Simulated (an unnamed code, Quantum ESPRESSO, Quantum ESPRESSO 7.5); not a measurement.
# Evanescent states of KZnF3, cubic perovskite type, lattice constant set to 3.946 Å

Wanted: the complex band structure of KZnF3, cubic perovskite type, lattice constant set to 3.946 Å, as for a tunnel barrier.

Main program and level: Quantum ESPRESSO 7.5; plane-wave DFT, LDA, GBRV ultrasoft pseudopotentials (cross-check by the unnamed code with PAW datasets).

This is a report of a sequence of runs, with most program output left out.

## Step 1: Starting point

Symmetry: Pm-3m, No. 221, cubic system. Conventional cell: a = 3.946 Å, b = 3.946 Å, c = 3.946 Å, α = 90.00°, β = 90.00°, γ = 90.00°. Nearest to K lie 12 F at 2.79 Å. Nearest to F lie 2 Zn at 1.97 Å and 4 K at 2.79 Å. Nearest to Zn lie 6 F at 1.97 Å. Farther neighbours and most contacts between anions are not listed.

## Step 2: SCF with pw.x

pwcond needs a cell whose third axis lies along the current and stands perpendicular to the other two.

The input, scf.in:

```
&control
  prefix = 'scf'
  outdir = './out'
  pseudo_dir = './pseudo'
  calculation = 'scf'
  tprnfor = .true.
/
&system
  ibrav = 0
  nat = 5
  ntyp = 3
  ecutwfc = 40
  ecutrho = 200
  occupations = 'fixed'
  nbnd = 29
/
&electrons
  conv_thr = 1e-09
  mixing_beta = 0.6
  electron_maxstep = 120
/
ATOMIC_SPECIES
  K   39.0983  k_lda_v1.4.uspp.F.UPF
  F   18.9984  f_lda_v1.4.uspp.F.UPF
  Zn  65.3800  zn_lda_v1.uspp.F.UPF
CELL_PARAMETERS angstrom
  3.94600000000000 0.00000000000000 0.00000000000000
  0.00000000000000 3.94600000000000 0.00000000000000
  0.00000000000000 0.00000000000000 3.94600000000000
ATOMIC_POSITIONS crystal
  K   0.000000000000 0.000000000000 0.000000000000
  F   0.500000000000 0.500000000000 0.000000000000
  Zn  0.500000000000 0.500000000000 0.500000000000
  F   0.500000000000 0.000000000000 0.500000000000
  F   0.000000000000 0.500000000000 0.500000000000
K_POINTS automatic
  6 6 6 0 0 0
```

Run with:

```console
$ OMP_NUM_THREADS=1 mpirun -n 2 pw.x -nk 2 -in scf.in > scf.out
```

This step gave:

| Quantity | Value |
| --- | --- |
| free energy | -9038.9375 eV |
| valence top, on the run's zero | 5.618 eV |
| conduction bottom, on the run's zero | 9.446 eV |
| gap by band count | 3.828 eV |

The run needed 9 iterations to bring the estimated error under 1e-09 Ry.

## Step 3: Complex band structure

ikind = 0 solves one period of the crystal for all kz, real and complex, at each energy and k across. ewind and epsproj trim the two-dimensional plane-wave basis; nz1 sets the subslabs.

The input, cbs.in:

```
&inputcond
  outdir = './out'
  prefixl = 'scf'
  band_file = 'cbs'
  ikind = 0
  ewind = 4.0
  epsproj = 1e-05
  nz1 = 7
  energy0 = 7.44
  denergy = -0.24
/
4
  0.00000000 0.00000000 1.00000000
  0.50000000 0.00000000 1.00000000
  0.50000000 0.50000000 1.00000000
  0.25000000 0.00000000 1.00000000
40
```

Run with:

```console
$ OMP_NUM_THREADS=1 mpirun -n 2 pwcond.x -in cbs.in > cbs.out
```

Numbers from this step:

| Property | Result |
| --- | --- |
| peak of the smallest κ at the zone centre | 0.516 Å⁻¹ |
| energy of the peak at the zone centre | -0.24 eV |
| peak of the smallest κ at (1/2, 0) | 0.845 Å⁻¹ |
| peak of the smallest κ at (1/4, 0) | 0.797 Å⁻¹ |

K across = (0, 0) in the cell's reciprocal vectors; values within 0.0025 1/Å of each other count once, columns are sorted by size at each energy, a dash where no further value was kept. Table of Im kz of the slowest decaying states by energy, zero at the highest filled level of the SCF mesh:

| energy (eV) | decay 1 (Å⁻¹) | decay 2 (Å⁻¹) | decay 3 (Å⁻¹) |
| --- | --- | --- | --- |
| -1.92 | 0.233 | 0.384 | 0.569 |
| -1.68 | 0.084 | 0.431 | 0.464 |
| -1.44 | 0.34 | 0.462 | 0.59 |
| -1.20 | 0.47 | 0.484 | 0.682 |
| -0.96 | 0.499 | 0.573 | 0.733 |
| -0.72 | 0.508 | 0.665 | 0.754 |
| -0.48 | 0.514 | 0.751 | 0.771 |
| -0.24 | 0.516 | 0.785 | 0.837 |
| 0.00 | 0.515 | 0.796 | 0.926 |
| 0.24 | 0.512 | 0.804 | 0.966 |
| 0.72 | 0.497 | 0.815 | 0.969 |
| 0.96 | 0.487 | 0.818 | 0.953 |
| 1.20 | 0.474 | 0.82 | 0.937 |
| 1.44 | 0.46 | 0.82 | 0.92 |
| 1.68 | 0.443 | 0.819 | 0.903 |
| 1.92 | 0.423 | 0.817 | 0.886 |
| 2.16 | 0.401 | 0.814 | 0.87 |
| 2.40 | 0.377 | 0.809 | 0.853 |
| 2.64 | 0.348 | 0.804 | 0.837 |
| 2.88 | 0.315 | 0.798 | 0.82 |
| 3.12 | 0.276 | 0.79 | 0.803 |
| 3.36 | 0.227 | 0.782 | 0.787 |
| 3.60 | 0.161 | 0.77 | 0.773 |
| 3.84 | 0.752 | 0.762 | 0.946 |
| 4.08 | 0.734 | 0.751 | 0.928 |
| 4.32 | 0.716 | 0.738 | 0.911 |
| 4.56 | 0.697 | 0.724 | 0.893 |
| 4.80 | 0.677 | 0.71 | 0.875 |
| 5.28 | 0.635 | 0.675 | 0.837 |
| 5.52 | 0.612 | 0.656 | 0.818 |
| 5.76 | 0.588 | 0.635 | 0.798 |
| 6.00 | 0.562 | 0.611 | 0.777 |
| 6.24 | 0.535 | 0.585 | 0.754 |
| 6.48 | 0.505 | 0.557 | 0.731 |
| 6.72 | 0.473 | 0.524 | 0.707 |
| 6.96 | 0.068 | 0.438 | 0.487 |
| 7.20 | 0.106 | 0.397 | 0.444 |
| 7.44 | 0.12 | 0.35 | 0.393 |

K across = (0, 0) in the cell's reciprocal vectors. Table of Re kz of states that move upwards, channel 1 by energy, zero at the highest filled level of the SCF mesh:

| energy (eV) | Re kz of states that move upwards, channel 1 (Å⁻¹) |
| --- | --- |
| -1.92 | 0.458 |
| -1.68 | - |
| -1.20 | - |
| -0.96 | - |
| -0.72 | - |
| -0.24 | - |
| 0.00 | - |
| 0.24 | - |
| 0.72 | - |
| 0.96 | - |
| 1.20 | - |
| 1.68 | - |
| 1.92 | - |
| 2.16 | - |
| 2.64 | - |
| 2.88 | - |
| 3.36 | - |
| 3.60 | - |
| 3.84 | 0.0377 |
| 4.32 | 0.245 |
| 4.56 | 0.303 |
| 4.80 | 0.354 |
| 5.28 | 0.446 |
| 5.52 | 0.489 |
| 5.76 | 0.531 |
| 6.24 | 0.618 |
| 6.48 | 0.667 |
| 6.72 | 0.728 |
| 7.20 | - |
| 7.44 | - |

K across = (1/2, 0) in the cell's reciprocal vectors; values within 0.0025 1/Å of each other count once, columns are sorted by size at each energy, a dash where no further value was kept. The Im kz of the slowest decaying states by energy, zero at the highest filled level of the SCF mesh:

| energy (eV) | decay 1 (Å⁻¹) | decay 2 (Å⁻¹) | decay 3 (Å⁻¹) |
| --- | --- | --- | --- |
| -1.92 | 0.145 | 0.333 | 0.345 |
| -1.68 | 0.289 | 0.529 | 0.596 |
| -1.44 | 0.403 | 0.639 | 0.703 |
| -1.20 | 0.479 | 0.722 | 0.768 |
| -0.96 | 0.538 | 0.789 | 0.813 |
| -0.72 | 0.586 | 0.845 | 0.875 |
| -0.48 | 0.628 | 0.87 | 0.892 |
| -0.24 | 0.664 | 0.888 | 0.928 |
| 0.00 | 0.696 | 0.901 | 0.948 |
| 0.24 | 0.216 | 0.724 | 0.91 |
| 0.72 | 0.372 | 0.771 | 0.92 |
| 0.96 | 0.428 | 0.792 | 0.921 |
| 1.20 | 0.477 | 0.81 | 0.92 |
| 1.44 | 0.522 | 0.827 | 0.918 |
| 1.68 | 0.565 | 0.842 | 0.914 |
| 1.92 | 0.606 | 0.856 | 0.908 |
| 2.16 | 0.646 | 0.869 | 0.901 |
| 2.40 | 0.687 | 0.88 | 0.892 |
| 2.64 | 0.73 | 0.882 | 0.89 |
| 2.88 | 0.776 | 0.871 | 0.899 |
| 3.12 | 0.827 | 0.859 | 0.907 |
| 3.36 | 0.845 | 0.886 | 0.914 |
| 3.60 | 0.831 | 0.92 | 0.961 |
| 3.84 | 0.815 | 0.926 | 1.03 |
| 4.08 | 0.798 | 0.93 | 0.986 |
| 4.32 | 0.779 | 0.931 | 0.934 |
| 4.56 | 0.76 | 0.869 | 0.938 |
| 4.80 | 0.739 | 0.804 | 0.94 |
| 5.28 | 0.677 | 0.694 | 0.915 |
| 5.52 | 0.614 | 0.669 | 0.891 |
| 5.76 | 0.549 | 0.643 | 0.867 |
| 6.00 | 0.48 | 0.614 | 0.841 |
| 6.24 | 0.404 | 0.584 | 0.814 |
| 6.48 | 0.311 | 0.55 | 0.785 |
| 6.72 | 0.178 | 0.513 | 0.755 |
| 6.96 | 0.472 | 0.723 | 0.912 |
| 7.20 | 0.426 | 0.688 | 0.886 |
| 7.44 | 0.371 | 0.65 | 0.859 |

K across = (1/2, 1/2) in the cell's reciprocal vectors; values within 0.0025 1/Å of each other count once, columns are sorted by size at each energy, a dash where no further value was kept. Im kz of the slowest decaying states against energy, zero at the highest filled level of the SCF mesh:

| energy (eV) | decay 1 (Å⁻¹) | decay 2 (Å⁻¹) | decay 3 (Å⁻¹) |
| --- | --- | --- | --- |
| -1.92 | 0.405 | 0.633 | 1.42 |
| -1.68 | 0.246 | 0.546 | 0.847 |
| -1.44 | 0.358 | 0.628 | 0.954 |
| -1.20 | 0.431 | 0.687 | 1.02 |
| -0.96 | 0.486 | 0.732 | 1.07 |
| -0.72 | 0.53 | 0.769 | 1.11 |
| -0.48 | 0.566 | 0.801 | 1.14 |
| -0.24 | 0.596 | 0.828 | 1.16 |
| 0.00 | 0.622 | 0.785 | 0.853 |
| 0.24 | 0.177 | 0.644 | 0.875 |
| 0.72 | 0.301 | 0.679 | 0.913 |
| 0.96 | 0.344 | 0.692 | 0.93 |
| 1.20 | 0.381 | 0.703 | 0.946 |
| 1.44 | 0.413 | 0.713 | 0.96 |
| 1.68 | 0.441 | 0.72 | 0.973 |
| 1.92 | 0.467 | 0.725 | 0.986 |
| 2.16 | 0.49 | 0.729 | 0.997 |
| 2.40 | 0.511 | 0.731 | 1.01 |
| 2.64 | 0.53 | 0.732 | 1.02 |
| 2.88 | 0.547 | 0.731 | 1.02 |
| 3.12 | 0.563 | 0.728 | 1.03 |
| 3.36 | 0.578 | 0.724 | 1.04 |
| 3.60 | 0.592 | 0.719 | 1.04 |
| 3.84 | 0.604 | 0.712 | 1.05 |
| 4.08 | 0.614 | 0.704 | 1.05 |
| 4.32 | 0.624 | 0.694 | 1.05 |
| 4.56 | 0.632 | 0.682 | 1.05 |
| 4.80 | 0.64 | 0.669 | 1.04 |
| 5.28 | 0.637 | 0.649 | 0.979 |
| 5.52 | 0.618 | 0.651 | 0.951 |
| 5.76 | 0.597 | 0.651 | 0.922 |
| 6.00 | 0.574 | 0.649 | 0.892 |
| 6.24 | 0.548 | 0.644 | 0.863 |
| 6.48 | 0.518 | 0.636 | 0.832 |
| 6.72 | 0.485 | 0.624 | 0.801 |
| 6.96 | 0.448 | 0.606 | 0.769 |
| 7.20 | 0.404 | 0.582 | 0.736 |
| 7.44 | 0.352 | 0.548 | 0.702 |

K across = (1/4, 0) in the cell's reciprocal vectors; values within 0.0025 1/Å of each other count once, columns are sorted by size at each energy, a dash where no further value was kept. Im kz of the slowest decaying states against energy, zero at the highest filled level of the SCF mesh:

| energy (eV) | decay 1 (Å⁻¹) | decay 2 (Å⁻¹) | decay 3 (Å⁻¹) |
| --- | --- | --- | --- |
| -1.92 | 0.185 | 0.309 | 0.55 |
| -1.44 | 0.435 | 0.617 | 0.708 |
| -0.96 | 0.554 | 0.773 | 0.776 |
| -0.48 | 0.282 | 0.625 | 0.813 |
| -0.24 | 0.412 | 0.644 | 0.823 |
| 0.00 | 0.532 | 0.64 | 0.83 |
| 0.24 | 0.636 | 0.833 | 0.929 |
| 0.72 | 0.721 | 0.828 | 0.949 |
| 1.20 | 0.797 | 0.807 | 0.971 |
| 1.68 | 0.765 | 0.87 | 0.968 |
| 2.16 | 0.705 | 0.922 | 0.943 |
| 2.64 | 0.637 | 0.886 | 1.02 |
| 2.88 | 0.602 | 0.87 | 1.03 |
| 3.36 | 0.527 | 0.839 | 1.03 |
| 3.84 | 0.444 | 0.807 | 0.98 |
| 4.32 | 0.343 | 0.773 | 0.935 |
| 4.80 | 0.196 | 0.735 | 0.891 |
| 5.28 | 0.693 | 0.845 | 0.974 |
| 5.76 | 0.647 | 0.797 | 0.958 |
| 6.00 | 0.622 | 0.771 | 0.949 |
| 6.48 | 0.568 | 0.714 | 0.931 |
| 6.96 | 0.505 | 0.648 | 0.909 |
| 7.44 | 0.053 | 0.431 | 0.568 |

## Step 4: Complex bands with pwcond.x, with epsproj = 0.01

A sensitivity test on the input.

cbs.w.in is the input of step 3 with these lines changed:

```diff
@@ -3,6 +3,6 @@
   prefixl = 'scf'
-  band_file = 'cbs'
+  band_file = 'cbs.w'
   ikind = 0
   ewind = 4.0
-  epsproj = 1e-05
+  epsproj = 0.01
   nz1 = 7
```

Run with:

```console
$ OMP_NUM_THREADS=1 mpirun -n 2 pwcond.x -in cbs.w.in > cbs.w.out
```

Hardware: 2 MPI ranks.

The changed values were drawn from a wide range, not chosen for quality; the comparison shows what they did here together.

Beside the run it was changed from:

| quantity | this run | unchanged run | difference |
| --- | --- | --- | --- |
| peak of the smallest κ at the zone centre (Å⁻¹) | 0.523 | 0.516 | 0.0070 |

At one or more of the first three k points this run gives no bounded stop band to compare.

The physical values in this table move by up to 1.4 %.

## Step 5: Complex bands with pwcond.x, with nenergy = 0

Another try, with an input changed as a hurried user might.

cbs.bad.in is the input of step 3 with these lines changed:

```diff
@@ -3,3 +3,3 @@
   prefixl = 'scf'
-  band_file = 'cbs'
+  band_file = 'cbs.bad'
   ikind = 0
@@ -16,2 +16,2 @@
   0.25000000 0.00000000 1.00000000
-40
+0
```

Run with:

```console
$ OMP_NUM_THREADS=1 mpirun -n 2 pwcond.x -in cbs.bad.in > cbs.bad.out
```

The run finished, but its numbers are not taken as the system's. The fault: no energies.

## Step 6: The same in the unnamed code

A second code with its own PAW datasets, on the same atoms.

Level of this step: plane-wave DFT, LDA, unnamed-code PAW (unnamed code).

The input, input.yaml:

```yaml
crystal:
  lattice:
    - [3.946, 0.0, 0.0]
    - [0.0, 3.946, 0.0]
    - [0.0, 0.0, 3.946]
  atoms:
    - { symbol: K, position: [0.0, 0.0, 0.0] }
    - { symbol: F, position: [0.5, 0.5, 0.0] }
    - { symbol: Zn, position: [0.5, 0.5, 0.5] }
    - { symbol: F, position: [0.5, 0.0, 0.5] }
    - { symbol: F, position: [0.0, 0.5, 0.5] }
kpoints:
  mp_grid: { grid: [6, 6, 6] }
hamiltonian:
  xc: lda
scf:
  occupations: { method: fixed }
  convergence: { dr2_threshold: 1.0e-09 }
output:
  transmission:
    leads: [[0, 0]]
    kpoints: [[0, 0], [0.5, 0], [0.5, 0.5], [0.25, 0]]
    e_range: [-1.92, 7.44]
    de: 0.24
```

Run with:

```console
$ dft run input.yaml --threads 2 --pin off --max-ram 4096MiB --backend cpu --events-out ev --progress --plain --runs-dir out
```

The job ended after 17 s (2 threads; peak memory 0.45 GiB).

Read from the output:

- free energy: -7128.4260 eV
- gap by band count: 3.854 eV
- symmetry operations: 48
- slowest decay at the grid energy nearest mid-gap: 0.4272 Å⁻¹
- peak of the smallest κ at the zone centre: 0.5196 Å⁻¹
- peak of the smallest κ at (1/2, 0): 0.8463 Å⁻¹
- peak of the smallest κ at (1/4, 0): 0.7993 Å⁻¹
- valence top, on the run's zero: 4.977 eV

K across = (0, 0) in the cell's reciprocal vectors; values within 0.0025 1/Å of each other count once, columns are sorted by size at each energy, a dash where no further value was kept. Table of Im kz of the slowest decaying states by energy, zero at the highest filled level of the SCF mesh:

| energy (eV) | decay 1 (Å⁻¹) | decay 2 (Å⁻¹) | decay 3 (Å⁻¹) |
| --- | --- | --- | --- |
| -1.92 | 0.233 | 0.391 | 0.571 |
| -1.68 | 0.0155 | 0.437 | 0.464 |
| -1.20 | 0.463 | 0.488 | 0.681 |
| -0.96 | 0.503 | 0.567 | 0.735 |
| -0.72 | 0.512 | 0.659 | 0.756 |
| -0.24 | 0.520 | 0.786 | 0.831 |
| 0.00 | 0.519 | 0.797 | 0.919 |
| 0.24 | 0.515 | 0.805 | 0.969 |
| 0.72 | 0.501 | 0.816 | 0.970 |
| 0.96 | 0.490 | 0.819 | 0.954 |
| 1.20 | 0.478 | 0.821 | 0.938 |
| 1.68 | 0.446 | 0.820 | 0.905 |
| 1.92 | 0.427 | 0.818 | 0.888 |
| 2.16 | 0.405 | 0.815 | 0.871 |
| 2.64 | 0.352 | 0.805 | 0.838 |
| 2.88 | 0.320 | 0.799 | 0.821 |
| 3.36 | 0.234 | 0.784 | 0.788 |
| 3.60 | 0.169 | 0.771 | 0.774 |
| 3.84 | 0.0392 | 0.753 | 0.764 |
| 4.32 | 0.717 | 0.740 | 0.913 |
| 4.56 | 0.698 | 0.726 | 0.895 |
| 4.80 | 0.678 | 0.711 | 0.877 |
| 5.28 | 0.636 | 0.677 | 0.839 |
| 5.52 | 0.613 | 0.658 | 0.820 |
| 5.76 | 0.589 | 0.636 | 0.800 |
| 6.24 | 0.536 | 0.587 | 0.757 |
| 6.48 | 0.507 | 0.558 | 0.734 |
| 6.72 | 0.475 | 0.526 | 0.709 |
| 7.20 | 0.105 | 0.399 | 0.446 |
| 7.44 | 0.121 | 0.352 | 0.395 |

(Continued in part 2 of 2.)

[Logs are printed without paths, hosts, clocks, repeated set-up lines and the standing remarks that a program may print on its own settings, such as how far it seeks lower states.]

[Hosts, paths, dates, database ids (printed as entryN), source tags and the programs' standing remarks are cut or masked in the printed files.]

[Maps of the electrostatic potential energy from the unnamed code leave out the sawtooth potential of an applied field or a dipole correction, so their vacuum need not be flat; planar profiles and work functions include it.]
